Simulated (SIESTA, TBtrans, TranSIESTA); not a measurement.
## 2 layers of Ta in Cu(111), on the host's in-plane sites (relaxed at zero bias, lead layers held): electron transport

Which level of theory is enough for the transmission of 2 layers of Ta in Cu(111), on the host's in-plane sites (relaxed at zero bias, lead layers held)? The current runs along the third cell vector; the first and last atoms are layers of the leads.

Calculated with SIESTA 5.4.2, TranSIESTA 5.4.2 and TBtrans 5.4.2; PBE, numerical atomic orbitals (DZP), PseudoDojo norm-conserving files converted to PSML; other levels are named step by step, in the first sound run; inputs show where later runs differ.

In doubt: a PseudoDojo file used here is known to give poor structures and forces, which bears on pressures, cells, forces and phonons.

## 1. Starting point

The cell holds 15 atoms: 13 Cu and 2 Ta. Its edges and angles: a = 2.574 Å, b = 2.574 Å, c = 33.699 Å, α = 90.0°, β = 90.0°, γ = 60.0°. Regions: left electrode layer, 3 atoms (3 Cu); scattering region, 9 atoms (7 Cu and 2 Ta); right electrode layer, 3 atoms (3 Cu). The structure's axis is c.

## 2. Relaxation with the leads held

Contact distances set the coupling to the leads, so they are relaxed before any transport step; the lead layers are held so that they stay copies of the electrode cell.

RELAX.fdf

```
SystemLabel RELAX
NumberOfAtoms 15
NumberOfSpecies 2
%block ChemicalSpeciesLabel
  1 29 Cu
  2 73 Ta
%endblock ChemicalSpeciesLabel
LatticeConstant 1.0 Ang
%block LatticeVectors
  2.573869 0.000000 0.000000
  1.286934 2.229036 0.000000
  0.000000 0.000000 33.698601
%endblock LatticeVectors
AtomicCoordinatesFormat Ang
%block AtomicCoordinatesAndAtomicSpecies
  0.000000 0.000000 1.050777 1
  1.286934 0.743012 3.152332 1
  2.573869 1.486024 5.253887 1
  0.000000 0.000000 7.355442 1
  1.286934 0.743012 9.456997 1
  2.573869 1.486024 11.558552 1
  0.000000 0.000000 14.203927 2
  1.286934 0.743012 17.393120 2
  2.573869 1.486024 20.038494 1
  0.000000 0.000000 22.140049 1
  1.286934 0.743012 24.241604 1
  2.573869 1.486024 26.343159 1
  0.000000 0.000000 28.444714 1
  1.286934 0.743012 30.546269 1
  2.573869 1.486024 32.647824 1
%endblock AtomicCoordinatesAndAtomicSpecies
XC.Functional GGA
XC.Authors PBE
PAO.BasisSize DZP
PAO.EnergyShift 0.01 Ry
PAO.SplitNorm 0.15
Mesh.Cutoff 250 Ry
ElectronicTemperature 800 K
Spin non-polarized
MaxSCFIterations 70
SCF.MustConverge true
SCF.DM.Tolerance 0.001
SCF.H.Tolerance 0.01 eV
SCF.Mixer.Method Pulay
SCF.Mixer.Weight 0.05
SCF.Mixer.History 10
WriteMullikenPop 1
%block kgrid.MonkhorstPack
  6 0 0 0.0
  0 6 0 0.0
  0 0 2 0.0
%endblock kgrid.MonkhorstPack
Diag.ParallelOverK true
MD.TypeOfRun Broyden
MD.Steps 16
MD.MaxForceTol 0.08 eV/Ang
MD.MaxDispl 0.15 Ang
Geometry.Must.Converge false
WriteForces true
WriteMDXmol true
%block Geometry.Constraints
  atom [1 -- 3]
  atom [13 -- 15]
%endblock Geometry.Constraints
```

Started as:

```bash
$ OMP_NUM_THREADS=1 mpirun -n 4 siesta RELAX.fdf > relax.out
```

Output:

```text
[set-up: chosen lines alone; mixer, timer, moment and ruler lines and repeats of a warning are left out throughout]
                           *  WELCOME TO SIESTA  *
reinit: Reading from file RELAX.fdf
reinit: System Label: RELAX
Semicore shell(s) with  8 electrons included in the valence for Cu
Semicore shell(s) with  8 electrons included in the valence for Ta
%block PAO.Basis                 # Define Basis set
# WARNING: This information might be incomplete!
Cu                    5                    # Species label, number of l-shells
 n=3   0   1                         # n, l, Nzeta
   2.152
   1.000
 n=4   0   2                         # n, l, Nzeta
   6.292      4.520
   1.000      1.000
 n=3   1   1                         # n, l, Nzeta
   2.384
   1.000
 n=4   1   1                         # n, l, Nzeta
   6.292
   1.000
 n=3   2   2                         # n, l, Nzeta
   4.057      2.474
   1.000      1.000
Ta                    5                    # Species label, number of l-shells
 n=5   0   1                         # n, l, Nzeta
   2.856
   1.000
 n=6   0   2                         # n, l, Nzeta
   6.776      5.012
   1.000      1.000
 n=5   1   1                         # n, l, Nzeta
   3.407
   1.000
 n=6   1   1                         # n, l, Nzeta
   6.776
   1.000
 n=5   2   2                         # n, l, Nzeta
   6.057      4.231
   1.000      1.000
%endblock PAO.Basis
siesta: System type = bulk
initatomlists: Number of atoms, orbitals, and projectors:     15   285   298
redata: Spin configuration                          = none
redata: Mesh Cutoff                                 =   250.0000 Ry
redata: Max. number of SCF Iter                     =       70
Total number of electrons:   273.000000
siesta: k-grid: Number of k-points = 46
  [ 1 -- 3 ]
  [ 13 -- 15 ]
                        Begin Broyden opt. move =      0
Attempting to read DM from file... Failed...
InitMesh: MESH = 24 x 24 x 324 = 186624
InitMesh: Mesh cutoff (required, used) =   250.000   255.487 Ry
[...]
iscf     Eharris(eV)        E_KS(eV)     FreeEng(eV)     dDmax    Ef(eV) dHmax(eV)
   scf:    1   -57130.089661   -66129.359717   -66129.907981  2.772377  3.266638715.982089
   scf:    2   314937.790070    46254.948558    46254.919097 38.567887  4.497590**********
   scf:    3   -88185.425440   -66408.485456   -66408.614031 39.005446  1.995612695.238855
   scf:    4   -71135.391214   -69322.477676   -69322.641564  1.210627  1.452693392.940937
   scf:    5   -70375.292002   -70501.006421   -70501.253045  0.446836  1.286762 40.462127
   scf:    6   -69244.327455   -70153.297087   -70153.393784  0.657774 -0.132229222.869788
   scf:    7   -70387.182809   -70278.266097   -70278.364806  0.052274 -0.189747181.426524
   scf:    8   -24494.584443   -56539.892382   -56540.314522  2.775408  0.505396**********
   scf:    9   -74743.918298   -68019.256455   -68019.577866  1.936588 -1.025400553.298812
   scf:   10   -71251.845089   -70513.618259   -70513.740017  0.855945 -1.037610 97.709355
   scf:   11   -70599.969374   -70591.535089   -70591.661352  0.147137 -1.228433 14.881111
   scf:   12   -70563.528016   -70584.630329   -70584.746665  0.080114 -1.208711 37.076456
[... 275 or more further cycles, with the geometry moves between them ...]
   scf:    3   -80889.049661   -70525.527515   -70525.637444153.649865 -1.352404100.987546
   scf:    4   -70618.496384   -70584.789411   -70584.912015  0.098341 -1.419325 40.494875
   scf:    5   -70596.621307   -70591.405948   -70591.531783  0.019414 -1.429323 27.131078
   scf:    6   -70598.357241   -70596.959014   -70597.089941  0.033498 -1.443174  4.900942
   scf:    7   -70594.013546   -70596.330717   -70596.462737  0.020248 -1.450241 10.592990
   scf:    8   -70595.661843   -70596.933459   -70597.064344  0.022474 -1.442190  5.351278
   scf:    9   -70597.218673   -70597.138634   -70597.270192  0.005436 -1.443988  1.294908
   scf:   10   -70597.155419   -70597.149392   -70597.281075  0.001079 -1.444067  0.509803
   scf:   11   -70597.142522   -70597.146350   -70597.278028  0.000584 -1.443322  0.801550
   scf:   12   -70597.152526   -70597.151185   -70597.282968  0.000875 -1.443376  0.147830
   scf:   13   -70597.151152   -70597.151302   -70597.283131  0.000418 -1.443074  0.042116
   scf:   14   -70597.151321   -70597.151319   -70597.283144  0.000085 -1.443070  0.008538
SCF Convergence by DM+H criterion
max |DM_out - DM_in|         :     0.0000850423
max |H_out - H_in|      (eV) :     0.0085384532
SCF cycle converged after 14 iterations
[...]
siesta: E_KS(eV) =           -70597.1513
[...]
Max    0.048692    constrained
[...]
outcoor: Relaxed atomic coordinates (Ang):
[...]
siesta: Final energy (eV):
siesta:  Band Struct. =   -9918.903611
siesta:       Kinetic =   31697.568314
siesta:       Hartree =   39759.482577
siesta:         Edftu =       0.000000
siesta:       Eso     =       0.000000
siesta:    Ext. field =       0.000000
siesta:         Exch. =   -8583.432940
siesta:         Corr. =    -471.035456
siesta:     Bulk bias =       0.000000
siesta:   Exch.-corr. =   -9054.468395
siesta:  Ion-electron = -112049.701120
siesta:       Ion-ion =  -20950.032695
siesta:       Ekinion =       0.000000
siesta: D3 dispersion =       0.000000
siesta:         Total =  -70597.151319
siesta:         Fermi =      -1.443070
siesta: Atomic forces (eV/Ang):
siesta:      1    0.000002    0.000002   -0.004087
siesta:      2   -0.000000   -0.000000    0.013012
siesta:      3   -0.000011   -0.000006    0.279349
siesta:      4    0.000044    0.000028   -0.041486
siesta:      5   -0.000248   -0.000157   -0.008873
siesta:      6    0.000001    0.000003    0.032312
siesta:      7   -0.000013   -0.000008   -0.042881
siesta:      8    0.000065    0.000048    0.046973
siesta:      9    0.000032    0.000032   -0.029519
siesta:     10    0.000276    0.000045    0.002371
siesta:     11    0.000040    0.000037   -0.040351
siesta:     12   -0.000016   -0.000012   -0.048692
siesta:     13    0.000008    0.000005   -0.152143
siesta:     14    0.000004    0.000003    0.017384
siesta:     15   -0.000000    0.000000   -0.007417
siesta: ----------------------------------------
siesta:    Tot    0.000184    0.000019    0.015951
[...]
WARNING: BASIS_ENTHALPY and BASIS_HARRIS_ENTHALPY files are deprecated. They will be removed in future releases.
[...]
Mulliken Atomic Populations:
Atom #   charge [q] valence [e]  Species
     1    -0.000075   19.000075  Cu
     2    -0.011731   19.011731  Cu
     3     0.002655   18.997345  Cu
     4     0.008671   18.991329  Cu
     5     0.018821   18.981179  Cu
     6    -0.069714   19.069714  Cu
     7     0.050970   12.949030  Ta
     8     0.050859   12.949141  Ta
     9    -0.069134   19.069134  Cu
    10     0.021691   18.978309  Cu
    11     0.001496   18.998504  Cu
    12     0.001893   18.998107  Cu
    13    -0.002961   19.002961  Cu
    14    -0.004437   19.004437  Cu
    15     0.000994   18.999006  Cu
--------------------
 Total    -0.000000
[...]
Job completed
Job completed
```

Run time: 7.1 min. Hardware: 4 MPI ranks of Arm Neoverse V2, shared host; peak memory 0.89 GiB.

Step by step:

```tsv
step	energy less that of the first step (eV)
1	0.0000
2	-0.0292
3	-0.2806
4	-0.3024
5	-0.3639
6	-0.4014
7	-0.3847
8	-0.4096
9	-0.3833
10	-0.4107
11	-0.4400
12	-0.4432
13	-0.4452
```

The atoms that moved most (Å):

```tsv
atom	dx	dy	dz	length
Cu6	0.000	0.000	0.394	0.394
Cu9	0.000	0.000	-0.393	0.393
Cu5	0.000	0.000	0.278	0.278
Cu10	0.000	0.000	-0.277	0.277
Ta7	0.000	0.000	0.196	0.196
Ta8	0.000	0.000	-0.192	0.192
Cu11	0.000	0.000	-0.148	0.148
Cu4	0.000	0.000	0.139	0.139
```

Final coordinates:

```xyz
15
Lattice="2.5739 0.0000 0.0000 1.2869 2.2290 0.0000 0.0000 0.0000 33.6986" Properties=species:S:1:pos:R:3 pbc="T T T"
Cu    0.0000    0.0000    1.0508
Cu    1.2869    0.7430    3.1523
Cu    2.5739    1.4860    5.2539
Cu    0.0000    0.0000    7.4947
Cu    1.2871    0.7431    9.7346
Cu    2.5739    1.4860   11.9528
Ta    0.0000    0.0000   14.3999
Ta    1.2869    0.7430   17.2008
Cu    2.5739    1.4861   19.6456
Cu    0.0004    0.0004   21.8635
Cu    1.2870    0.7430   24.0933
Cu    2.5739    1.4860   26.2826
Cu    0.0000    0.0000   28.4447
Cu    1.2869    0.7430   30.5463
Cu    2.5739    1.4860   32.6478
```

Numbers from this step:

- free energy: -70597.2831 eV
- Fermi energy: -1.443 eV
- orbitals: 285
- largest force component on a free atom: 0.04869 eV/Å
- geometry steps: 14

The path lists 13 of the run's 14 geometries; the energy of the last one is missing from the table. From the first geometry to the last the energy changes by -0.448 eV.

## 3. Bulk run of the lead

This step: PBE, numerical atomic orbitals (DZP), PseudoDojo norm-conserving files converted to PSML; periodic bulk run (SIESTA 5.4.2).

System of this step: principal layer of the lead. Symmetry: Fm-3m, No. 225, cubic system. Conventional cell: a = 3.640 Å, b = 3.640 Å, c = 3.640 Å, α = 90.00°, β = 90.00°, γ = 90.00°. Nearest to Cu lie 12 Cu at 2.57 Å.

First the electrode alone: a periodic run of one principal layer, saved for the self-energies. Its Fermi level is the reference for all that follows.

ELEC.fdf

```
SystemLabel ELEC
NumberOfAtoms 3
NumberOfSpecies 2
%block ChemicalSpeciesLabel
  1 29 Cu
  2 73 Ta
%endblock ChemicalSpeciesLabel
LatticeConstant 1.0 Ang
%block LatticeVectors
  2.573869 0.000000 0.000000
  1.286934 2.229036 0.000000
  0.000000 0.000000 6.304665
%endblock LatticeVectors
AtomicCoordinatesFormat Ang
%block AtomicCoordinatesAndAtomicSpecies
  0.000000 0.000000 1.050777 1
  1.286934 0.743012 3.152332 1
  2.573869 1.486024 5.253887 1
%endblock AtomicCoordinatesAndAtomicSpecies
XC.Functional GGA
XC.Authors PBE
PAO.BasisSize DZP
PAO.EnergyShift 0.01 Ry
PAO.SplitNorm 0.15
Mesh.Cutoff 300 Ry
ElectronicTemperature 300 K
Spin non-polarized
MaxSCFIterations 200
SCF.MustConverge true
SCF.DM.Tolerance 0.0001
SCF.H.Tolerance 0.001 eV
SCF.Mixer.Method Pulay
SCF.Mixer.Weight 0.05
SCF.Mixer.History 10
WriteMullikenPop 1
%block kgrid.MonkhorstPack
  10 0 0 0.0
  0 10 0 0.0
  0 0 16 0.0
%endblock kgrid.MonkhorstPack
Diag.ParallelOverK true
TS.HS.Save true
TS.DE.Save true
```

Started as:

```bash
$ OMP_NUM_THREADS=1 mpirun -n 4 siesta ELEC.fdf > dzp.lead.out
```

Output:

```text
[set-up: chosen lines alone; mixer, timer, moment and ruler lines and repeats of a warning are left out throughout]
                           *  WELCOME TO SIESTA  *
reinit: Reading from file ELEC.fdf
reinit: System Label: ELEC
Semicore shell(s) with  8 electrons included in the valence for Cu
Semicore shell(s) with  8 electrons included in the valence for Ta
%block PAO.Basis                 # Define Basis set
# WARNING: This information might be incomplete!
Cu                    5                    # Species label, number of l-shells
 n=3   0   1                         # n, l, Nzeta
   2.152
   1.000
 n=4   0   2                         # n, l, Nzeta
   6.292      4.520
   1.000      1.000
 n=3   1   1                         # n, l, Nzeta
   2.384
   1.000
 n=4   1   1                         # n, l, Nzeta
   6.292
   1.000
 n=3   2   2                         # n, l, Nzeta
   4.057      2.474
   1.000      1.000
Ta                    5                    # Species label, number of l-shells
 n=5   0   1                         # n, l, Nzeta
   2.856
   1.000
 n=6   0   2                         # n, l, Nzeta
   6.776      5.012
   1.000      1.000
 n=5   1   1                         # n, l, Nzeta
   3.407
   1.000
 n=6   1   1                         # n, l, Nzeta
   6.776
   1.000
 n=5   2   2                         # n, l, Nzeta
   6.057      4.231
   1.000      1.000
%endblock PAO.Basis
siesta: System type = bulk
initatomlists: Number of atoms, orbitals, and projectors:      3    57    54
redata: Spin configuration                          = none
redata: Mesh Cutoff                                 =   300.0000 Ry
redata: Max. number of SCF Iter                     =      200
Total number of electrons:    57.000000
siesta: k-grid: Number of k-points = 860
Attempting to read DM from file... Failed...
InitMesh: MESH = 24 x 24 x 72 = 41472
InitMesh: Mesh cutoff (required, used) =   300.000   320.398 Ry
[...]
iscf     Eharris(eV)        E_KS(eV)     FreeEng(eV)     dDmax    Ef(eV) dHmax(eV)
   scf:    1   -15344.131937   -15433.377579   -15433.385290  1.852031  3.752233 26.736284
   scf:    2   -15457.492676   -15445.823510   -15445.830769  0.358534  2.918923 22.424273
   scf:    3   -15483.107431   -15474.978180   -15474.980257  1.241837 -0.849146  0.224823
   scf:    4   -15474.995008   -15474.990156   -15474.992374  0.023111 -0.817094  0.262112
   scf:    5   -15474.980132   -15474.987189   -15474.989606  0.070566 -0.986134  0.273293
   scf:    6   -15474.995264   -15474.992288   -15474.994626  0.016340 -0.992355  0.074581
   scf:    7   -15474.987157   -15474.990872   -15474.993134  0.008142 -1.040005  0.177979
   scf:    8   -15474.993247   -15474.992580   -15474.994893  0.005737 -1.014231  0.011071
mix: Pulay -- inversion failed, > SVD [rank/size] 4 / 7
   scf:    9   -15474.992582   -15474.992583   -15474.994900  0.000868 -1.014512  0.002954
   scf:   10   -15474.992583   -15474.992583   -15474.994900  0.000024 -1.014362  0.002208
   scf:   11   -15474.992583   -15474.992583   -15474.994900  0.000024 -1.014256  0.002043
   scf:   12   -15474.992583   -15474.992583   -15474.994900  0.000310 -1.012719  0.000623
   scf:   13   -15474.992583   -15474.992584   -15474.994899  0.000277 -1.013174  0.003967
   scf:   14   -15474.992583   -15474.992583   -15474.994900  0.000167 -1.012782  0.000613
   scf:   15   -15474.992583   -15474.992583   -15474.994900  0.000033 -1.012716  0.000002
SCF Convergence by DM+H criterion
max |DM_out - DM_in|         :     0.0000325302
max |H_out - H_in|      (eV) :     0.0000022302
SCF cycle converged after 15 iterations
[...]
siesta: E_KS(eV) =           -15474.9926
[...]
Max    0.000018    constrained
[...]
siesta: Final energy (eV):
siesta:  Band Struct. =   -2094.296909
siesta:       Kinetic =    7095.382599
siesta:       Hartree =    4651.602925
siesta:         Edftu =       0.000000
siesta:       Eso     =       0.000000
siesta:    Ext. field =       0.000000
siesta:         Exch. =   -1806.920002
siesta:         Corr. =     -95.827488
siesta:     Bulk bias =       0.000000
siesta:   Exch.-corr. =   -1902.747491
siesta:  Ion-electron =  -16525.326271
siesta:       Ion-ion =   -8793.904346
siesta:       Ekinion =       0.000000
siesta: D3 dispersion =       0.000000
siesta:         Total =  -15474.992583
siesta:         Fermi =      -1.012716
[...]
WARNING: BASIS_ENTHALPY and BASIS_HARRIS_ENTHALPY files are deprecated. They will be removed in future releases.
[...]
Mulliken Atomic Populations:
Atom #   charge [q] valence [e]  Species
     1    -0.000000   19.000000  Cu
     2     0.000000   19.000000  Cu
     3    -0.000000   19.000000  Cu
--------------------
 Total    -0.000000
[...]
Job completed
Job completed
```

Elapsed: 12 s, on 4 MPI ranks; peak memory 0.67 GiB.

This step gave:

```yaml
free_energy: -15474.9949 eV
fermi_energy: -1.013 eV
orbitals: 57
largest_coupling_past_the_next_principal_layer: 0 eV
```

SIESTA lists orbital radii in bohr. The longest on the lead's atoms, 6.29 bohr, is 3.33 Å, so two such orbitals overlap up to 6.66 Å; the nearest atoms of layers two apart are 8.54 Å apart. The projectors of the pseudopotentials let the Hamiltonian reach a little farther than the overlap.

A principal layer may touch only the next one. The stored Hamiltonian has no element past the next layer.

(Part 1 of 4 ends here.)

[Logs are printed without paths, hosts, clocks, repeated set-up lines and the standing remarks that a program may print on its own settings, such as how far it seeks lower states.]

[Hosts, paths, dates, database ids (printed as entryN), source tags and the programs' standing remarks are cut or masked in the printed files.]

[The hand estimate by Mott's formula is printed only where it lies within 25 % of the full integral.]
